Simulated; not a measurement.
## BC3 (honeycomb, ordered): the gap up the ladder of methods

Wanted: a ladder of band gaps for BC3 (honeycomb, ordered), cheapest first.

Program: an electronic-structure code. Level of theory: density functionals, hybrids and G0W0, plane waves, PAW. Results are calculated unless marked as measured.

## (1) Starting point

The cell holds 8 atoms: 2 B and 6 C. Its edges and angles: a = 5.171 Å, b = 5.171 Å, c = 23.200 Å, α = 90.0°, β = 90.0°, γ = 120.0°. Vacuum lies along c.

The structure was relaxed with PBE. The runs that relaxed it are not among those shown. The Coulomb interaction is cut off across the vacuum.

## (2) PBE on the 6×6×1 mesh

The cheap functional maps the bands first; the places of the edges decide which points the dearer methods must see.

This step: DFT, PBE, plane waves, PAW; PAW set soft_1.

Contents of input.yaml:

```yaml
crystal:
  lattice:
    - [5.1713065328, 0.0, 0.0]
    - [-2.5856532664, 4.4784828281, 0.0]
    - [0.0, 0.0, 23.2]
  atoms:
    - { symbol: B, position: [0.3333333333, 0.6666666667, 0.5] }
    - { symbol: B, position: [0.6666666667, 0.3333333333, 0.5] }
    - { symbol: C, position: [0.1586495647, 0.3172991293, 0.5] }
    - { symbol: C, position: [0.3172991293, 0.1586495647, 0.5] }
    - { symbol: C, position: [0.1586495647, 0.8413504353, 0.5] }
    - { symbol: C, position: [0.8413504353, 0.1586495647, 0.5] }
    - { symbol: C, position: [0.6827008707, 0.8413504353, 0.5] }
    - { symbol: C, position: [0.8413504353, 0.6827008707, 0.5] }
  periodic: [true, true, false]
kpoints:
  mp_grid: { grid: [6, 6, 1] }
  band_path:
    path:
      - [0, 0, 0]
      - [0.5, 0, 0]
      - [0.3333333333333, 0.3333333333333, 0]
      - [0, 0, 0]
    npoints: 10
hamiltonian:
  xc: pbe
  pseudopotentials: { kind: paw, paw: { folder: soft_1 } }
scf:
  occupations: { method: fermi_dirac, width: 0.02 }
  n_extra_bands: 6
output:
  eigenvalues: true
  write_density: true
  write_potential: true
  elf: true
  volumetric_format: npy
```

On the command line:

```
$ dft run input.yaml --threads 4 --pin off --max-ram 17510MiB --backend cpu --events-out ev --progress --plain --runs-dir out
```

Numbers of over 12 decimals in the logs are rounded to 6 here.

The program printed:

```text
scf.n_extra_bands = 6 over 15 filled bands (N_el = 30.0): the run solves 21 bands
Engine: dft, aarch64-unknown-linux-gnu
Pseudopotentials: kind: paw
Pseudopotential: B, paw, valence charge 3, recommended cutoff 420 eV (normal), soft_1/B.paw
Pseudopotential: C, paw, valence charge 4, recommended cutoff 420 eV (normal), soft_1/C.paw
Functional definition: PBE
  parameter kappa = 0.804
  parameter beta = 0.066725
  exchange = pbe_x(kappa = kappa, mu = beta*pi^2/3)
  correlation = pbe_c(beta = beta)
Crystal: 8 atoms, lattice volume = 537.303 Å³
Basis set: ecut = 420 eV, 10475 PW (Γ)
Bands: 21, of which v1, the nominal top of the filled ones, is band 15 counted from 1 (14 counted from 0)
Symmetry: 24 space group operations
Space group: P6/mmm (ITA 191), of the structure as read, at distance tolerance 8.1e-5 Å
k-points: 7 of 36
Non-local potential: B, projectors of the file, l = 0: 2, l = 1: 2, l = 2: 1
Non-local potential: C, projectors of the file, l = 0: 2, l = 1: 2, l = 2: 1
PAW form: soft (Blöchl's): semilocal exchange-correlation on the pseudo side does not see the compensation charge
PAW one-centre angular grid: B, 110 points (default); XC on 64 Gauss nodes
PAW one-centre angular grid: C, 110 points (default); XC on 64 Gauss nodes
Initial density: superposition of atomic densities (neutral atoms: chi_scale 0, normalization atom)
Initial wavefunctions: pseudopotential atomic-orbital guess
Functional: x = pbe(κ = 0.804, μ = 0.219515), c = pbe(β = 0.066725)
SCF iter   1: F=—  HF=-1821.839521 eV  |F-HF|=—  |Δ(HF+E_count)|=         —  Δρ=5.03e-2  dr2=1.38e1  ethr=3.10e-3  ⟨swp⟩=13.0  Hψ=1247  notcnv=0
preconditioner: auto → Resta (q_TF=auto, 1.687 Å⁻¹)  ε∞=1.4  [insulator: Δε(μ)=1.816 eV  Ē_g=13.271 eV  σ=0.020 eV  W_gap=1.00  n_scr=54 (ndim 8)  ℏωp=8.8 eV  f_vac=0.786  D(μ)=0.00/eV (n_scr^D=0)  ε∞_Penn≈1.4  vacuum switching on, ρ_ref=1.3e-2 e/Å³]
SCF iter   2: F=—  HF=-1816.650609 eV  |F-HF|=—  |Δ(HF+E_count)|=    5.19e0  Δρ=2.02e-2  dr2=1.84e0  ethr=3.10e-3  ⟨swp⟩=5.3  Hψ=490  notcnv=0  defer=11
SCF iter   3: F=—  HF=-1816.017323 eV  |F-HF|=—  |Δ(HF+E_count)|=   6.33e-1  Δρ=5.02e-3  dr2=1.96e-1  ethr=3.10e-3  ⟨swp⟩=4.3  Hψ=374  notcnv=0  defer=9
SCF iter   4: F=—  HF=-1815.963012 eV  |F-HF|=—  |Δ(HF+E_count)|=   5.43e-2  Δρ=1.72e-3  dr2=5.94e-3  ethr=6.55e-4  ⟨swp⟩=3.9  Hψ=382  notcnv=0  defer=8
SCF iter   5: F=—  HF=-1815.965042 eV  |F-HF|=—  |Δ(HF+E_count)|=   2.03e-3  Δρ=1.86e-4  dr2=1.31e-4  ethr=1.98e-5  ⟨swp⟩=4.0  Hψ=384  notcnv=0  defer=8
SCF iter   6: F=—  HF=-1815.965081 eV  |F-HF|=—  |Δ(HF+E_count)|=   3.91e-5  Δρ=2.62e-5  dr2=3.43e-6  ethr=4.35e-7  ⟨swp⟩=2.4  Hψ=266  notcnv=0  defer=8
SCF iter   7: F=—  HF=-1815.965034 eV  |F-HF|=—  |Δ(HF+E_count)|=   4.70e-5  Δρ=3.73e-6  dr2=1.20e-7  ethr=1.14e-8  ⟨swp⟩=3.0  Hψ=326  notcnv=0  defer=8
SCF iter   8: F=-1815.965034 eV  HF=-1815.965034 eV  |F-HF|=1.49e-10  |Δ(HF+E_count)|=   2.19e-8  Δρ=7.60e-7  dr2=4.92e-9  ethr=3.33e-10  ⟨swp⟩=20.6  Hψ=1105  notcnv=0
SCF 1 converged in 8 iterations: F = -1815.965034 eV  dr2 = 4.92e-9
[...]
NSCF: frozen V_eff on 31 k-points
WARN: The output density's exchange-correlation potential varies sharply where the density is thin. Do not read a vacuum level from v_tot or v_xc, or from such a field of the output density. On a cell that repeats whose density bears no net charge and no dipole along the vacuum's axis use v_es (v_loc + v_h of the components); under efield.dipole_correction with no amplitude use v_es + v_field, which holds any externa [...]
SCF converged after 8 iterations
Free energy (F): -1815.965034 eV
Harris-Foulkes:  -1815.965034 eV  (|F-HF|=1.49e-10)
Internal energy: -1815.965034 eV  (E = F + TS)
E sigma→0 (E₀):  -1815.965034 eV
Fermi energy:    -5.237775 eV
--- Per-component energies (eV) ---
  E_band       = -358.061038
  E_kinetic    = 620.720393
  E_local      = -19127.992748  (includes V_loc(G=0)·N_el)
  E_nonlocal   = 159.800965
  E_hartree    = 9230.565405
  E_xc         = -344.527337
  E_vxc        = -420.014290  (∫ρ·V_xc dr)
  E_paw        = -756.480467  (= ΣΔE_a)
  E_vpaw       = -51.702111  (= ΣTr[D̂ρ^β])
  E_aug_tail   = 0.000114  (compensation charges beyond the density's cutoff)
  E_ewald      = 8401.948641
  E_smearing   = -0.000000  (= −TS)
  E_closure    = 0.000000  (closes the sum)
  Σ components = -1815.965034   (vs F -1815.965034, Δ=0.00e0)
--- Band table (eV; the first three rows and the last of 7) ---
  k-point 0: bands = [... 11 lower, -6.2283, -6.2283, -5.5632, -5.5632, -3.7153, -1.9695 (-1.9695°), -1.9695 (-1.9695°), -1.3305 (-1.3305°), ... 2 higher]
  k-point 1: bands = [... 11 lower, -6.6965, -6.3033, -6.1126, -5.8241, -4.2660, -1.7463 (-1.7462°), -1.2035 (-1.2034°), -0.6906 (-0.6912°), ... 2 higher]
  k-point 2: bands = [... 11 lower, -7.6939, -7.4909, -6.4398, -6.4051, -4.7505, -1.2801, -0.5338 (-0.5337°), -0.0763 (-0.0768°), ... 2 higher]
  k-point 6: bands = [... 11 lower, -7.9936, -7.9936, -7.8999, -7.8999, -3.1203, -3.1203, 1.5322 (1.5318°), 1.5593, ... 2 higher]
  ° read free of the cell's end (the report's vacuum.weakly_bound_levels)
```

Wall time 3.7 s (4 threads of Arm Neoverse V2, shared host); peak memory 0.74 GiB.

Reading the cycles: dr2 is the Hartree energy of the density residual (eV), the measure of convergence; HF is the Harris–Foulkes estimate of the energy, which meets the free energy F at convergence.

This step gave:

```
filled bands                    : 15
gap                             : 0.6589 eV
valence top at                  : Γ
conduction bottom at            : M
least direct gap                : 1.536 eV
cell height                     : 23.2 Å
thickness between outer atoms   : 0 Å
ionisation potential (top face) : 5.563 eV
electron affinity (top face)    : 4.904 eV
```

The gap is indirect, with the least direct gap 0.88 eV higher.

## (3) r2SCAN on the 6×6×1 mesh

r2SCAN sits between gradient functionals and hybrids in what it does to gaps, at little more than semilocal cost.

This step: DFT, r2SCAN, plane waves, PAW; PAW set soft_1.

input.yaml: that of step 2 with these lines changed.

```diff
@@ -19,12 +19,12 @@
     path:
-      - [0, 0, 0]
-      - [0.5, 0, 0]
-      - [0.3333333333333, 0.3333333333333, 0]
-      - [0, 0, 0]
-    npoints: 10
+      - [0.0, 0.0, 0.0]
+      - [0.5, 0.0, 0.0]
+      - [0.3333333333, 0.3333333333, 0.0]
+      - [0.2, 0.0, 0.0]
+    npoints: 1
 hamiltonian:
-  xc: pbe
+  xc: r2scan
   pseudopotentials: { kind: paw, paw: { folder: soft_1 } }
 scf:
-  occupations: { method: fermi_dirac, width: 0.02 }
+  occupations: { method: fixed }
   n_extra_bands: 6
```

The program printed:

```text
[...]
Crystal: 8 atoms, lattice volume = 537.303 Å³
Basis set: ecut = 500 eV, 13669 PW (Γ), exchange–correlation on 160×160×720 points (64 copies of the dense FFT grid, shifted against one another)
Bands: 21, of which v1, the nominal top of the filled ones, is band 15 counted from 1 (14 counted from 0)
Symmetry: 24 space group operations
[...]
k-points: 7 of 36
[...]
SCF iter   1: F=—  HF=-1825.998340 eV  |F-HF|=—  |Δ(HF+E_count)|=         —  Δρ=4.88e-2  dr2=1.27e1  dr2_τ=2.06e0  ethr=3.10e-3  ⟨swp⟩=5.9  Hψ=885  notcnv=0  defer=26
[...]
SCF iter   7: F=-1821.545389 eV  HF=-1821.545388 eV  |F-HF|=8.21e-8  |Δ(HF+E_count)|=   5.65e-8  Δρ=3.60e-6  dr2=3.66e-8  dr2_τ=4.39e-9  ethr=3.33e-10  ⟨swp⟩=23.7  Hψ=1553  notcnv=0
SCF 1 converged in 7 iterations: F = -1821.545389 eV  dr2 = 3.66e-8
[...]
NSCF: frozen V_eff on 4 k-points
SCF converged after 7 iterations
Free energy (F): -1821.545389 eV
[...]
Internal energy: -1821.545389 eV  (E = F + TS)
E sigma→0 (E₀):  -1821.545389 eV
Fermi energy:    -5.761009 eV
[...]
--- Band table (eV; the first three rows and the last of 7) ---
  k-point 0: bands = [... 11 lower, -6.3622, -6.3622, -5.7610, -5.7610, -3.5572, -1.8351 (-1.8351°), -1.8351 (-1.8351°), -0.9825 (-0.9826°), ... 2 higher]
  k-point 1: bands = [... 11 lower, -6.8495, -6.4419, -6.3516, -6.0402, -4.1729, -1.5940 (-1.5940°), -0.9253 (-0.9252°), -0.3701 (-0.3717°), ... 2 higher]
  k-point 2: bands = [... 11 lower, -7.8908, -7.8278, -6.6610, -6.5868, -4.6996, -1.0888 (-1.0887°), -0.1619 (-0.1619°), 0.2517 (0.2501°), ... 2 higher]
  k-point 6: bands = [... 11 lower, -8.3339, -8.3339, -8.0987, -8.0987, -2.9957, -2.9957, 1.8990 (1.8976°), 1.8990 (1.8976°), ... 2 higher]
  ° read free of the cell's end (the report's vacuum.weakly_bound_levels)
```

It took 6 s on 4 threads; peak memory 1.7 GiB; 23 s of CPU time.

This step gave:

```
gap                             : 0.8957 eV
valence top at                  : Γ
conduction bottom at            : M
least direct gap                : 1.788 eV
cell height                     : 23.2 Å
thickness between outer atoms   : 0 Å
ionisation potential (top face) : 5.761 eV
electron affinity (top face)    : 4.865 eV
```

The gap stands +0.24 eV against PBE.

## (4) HSE06 on the 3×3×1 mesh

The screened hybrid is the usual rung above semilocal functionals: a quarter of exact exchange, cut off beyond a few ångström.

This step: DFT, HSE06, plane waves, PAW; PAW set soft_1.

input.yaml: that of step 3 with these lines changed.

```diff
@@ -16,3 +16,3 @@
 kpoints:
-  mp_grid: { grid: [6, 6, 1] }
+  mp_grid: { grid: [3, 3, 1] }
   band_path:
@@ -25,3 +25,3 @@
 hamiltonian:
-  xc: r2scan
+  xc: hse06
   pseudopotentials: { kind: paw, paw: { folder: soft_1 } }
@@ -30,7 +30,4 @@
   n_extra_bands: 6
+  convergence: { dr2_threshold: 1.0e-10 }
 output:
   eigenvalues: true
-  write_density: true
-  write_potential: true
-  elf: true
-  volumetric_format: npy
```

The program printed:

```text
[...]
davidson cushion auto → on  (no smearing: the cushion is to keep the highest requested band from converging to the state above it; pin scf.eigensolver.cushion to override)
Crystal: 8 atoms, lattice volume = 537.303 Å³
Basis set: ecut = 420 eV, 10475 PW (Γ)
Bands: 21, of which v1, the nominal top of the filled ones, is band 15 counted from 1 (14 counted from 0)
Symmetry: 24 space group operations
[...]
k-points: 3 of 9
[...]
Internal energy: -1816.108942 eV  (E = F + TS)
E sigma→0 (E₀):  -1816.108942 eV
Fermi energy:    -6.496197 eV
[...]
--- Band table (eV) ---
  k-point 0: bands = [... 11 lower, -6.6473, -6.6473, -6.4962, -6.4962, -3.1984, -1.4921, -1.4921, -0.8503, ... 2 higher]
  k-point 1: bands = [... 11 lower, -8.5980, -8.2648, -7.4110, -6.8836, -4.4624, -0.6592, 0.0775, 0.0852, ... 2 higher]
  k-point 2: bands = [... 11 lower, -9.1239, -9.1239, -8.4597, -8.4597, -2.7030, -2.7030, 1.7168, 1.7246, ... 2 higher]
  the weakly bound empty levels are not read free of the cell's end (exact_exchange)
[key lines of the parts left out:]
Free energy (F): -1816.108942 eV
```

Elapsed: 35 s, on 4 threads; peak memory 1 GiB; 2.1 min of CPU time.

This step gave:

```yaml
gap: 1.851 eV
valence_top_at: Γ
conduction_bottom_at: M
least_direct_gap: 2.309 eV
ionisation_potential_top_face: 6.496 eV
electron_affinity_top_face: 4.645 eV
```

The gap stands +1.19 eV against PBE.

## (5) PBE0 on the 3×3×1 mesh

PBE0 keeps its quarter of exact exchange at all distances, which suits crystals with ε∞ near 4 best.

This step: DFT, PBE0, plane waves, PAW; PAW set soft_1.

input.yaml: that of step 4 with these lines changed.

```diff
@@ -25,3 +25,3 @@
 hamiltonian:
-  xc: hse06
+  xc: pbe0
   pseudopotentials: { kind: paw, paw: { folder: soft_1 } }
@@ -30,3 +30,2 @@
   n_extra_bands: 6
-  convergence: { dr2_threshold: 1.0e-10 }
 output:
```

The program printed:

```text
[...]
Crystal: 8 atoms, lattice volume = 537.303 Å³
Basis set: ecut = 420 eV, 10475 PW (Γ)
Bands: 21, of which v1, the nominal top of the filled ones, is band 15 counted from 1 (14 counted from 0)
Symmetry: 24 space group operations
[...]
k-points: 3 of 9
[...]
SCF iter   6: F=-1815.863275 eV  HF=-1815.863277 eV  |F-HF|=2.08e-6  |Δ(HF+E_count)|=   7.37e-5  Δρ=5.78e-5  dr2=1.09e-5  ethr=5.58e-7  ⟨swp⟩=10.0  Hψ=272  notcnv=0  defer=3
[...]
Internal energy: -1816.509590 eV  (E = F + TS)
E sigma→0 (E₀):  -1816.509590 eV
Fermi energy:    -6.889223 eV
[...]
--- Band table (eV) ---
  k-point 0: bands = [... 11 lower, -7.0204, -7.0204, -6.8892, -6.8892, -2.8064, -1.1229, -1.1229, -0.5031, ... 2 higher]
  k-point 1: bands = [... 11 lower, -9.0038, -8.6565, -7.8103, -7.2520, -4.1115, -0.2717, 0.3425, 0.4443, ... 2 higher]
  k-point 2: bands = [... 11 lower, -9.5328, -9.5328, -8.8469, -8.8469, -2.3355, -2.3355, 1.9882, 1.9918, ... 2 higher]
  the weakly bound empty levels are not read free of the cell's end (exact_exchange)
[key lines of the parts left out:]
Free energy (F): -1816.509590 eV
```

It took 34 s on 4 threads; peak memory 1 GiB.

This step gave:

| Item | Value |
| --- | --- |
| gap | 2.594 eV |
| valence top at | Γ |
| conduction bottom at | M |
| least direct gap | 3.023 eV |
| ionisation potential (top face) | 6.889 eV |
| electron affinity (top face) | 4.295 eV |

The gap stands +1.93 eV against PBE.

[end of part 1 of 2]

[Paths, hosts, dates, memory and timing lines, banners, echoed tables and standing remarks are left out of the program output.]

[Logs are printed without paths, hosts, clocks, repeated set-up lines and the standing remarks that a program may print on its own settings, such as how far it seeks lower states.]

[Runs of the session that timed out or met a known fault of the program may be left out.]

[Cells called generated may have been cut or substituted from an entry of the Crystallography Open Database or the Materials Project.]

[Hosts, paths, dates, database ids (printed as entryN), source tags and the programs' standing remarks are cut or masked in the printed files.]
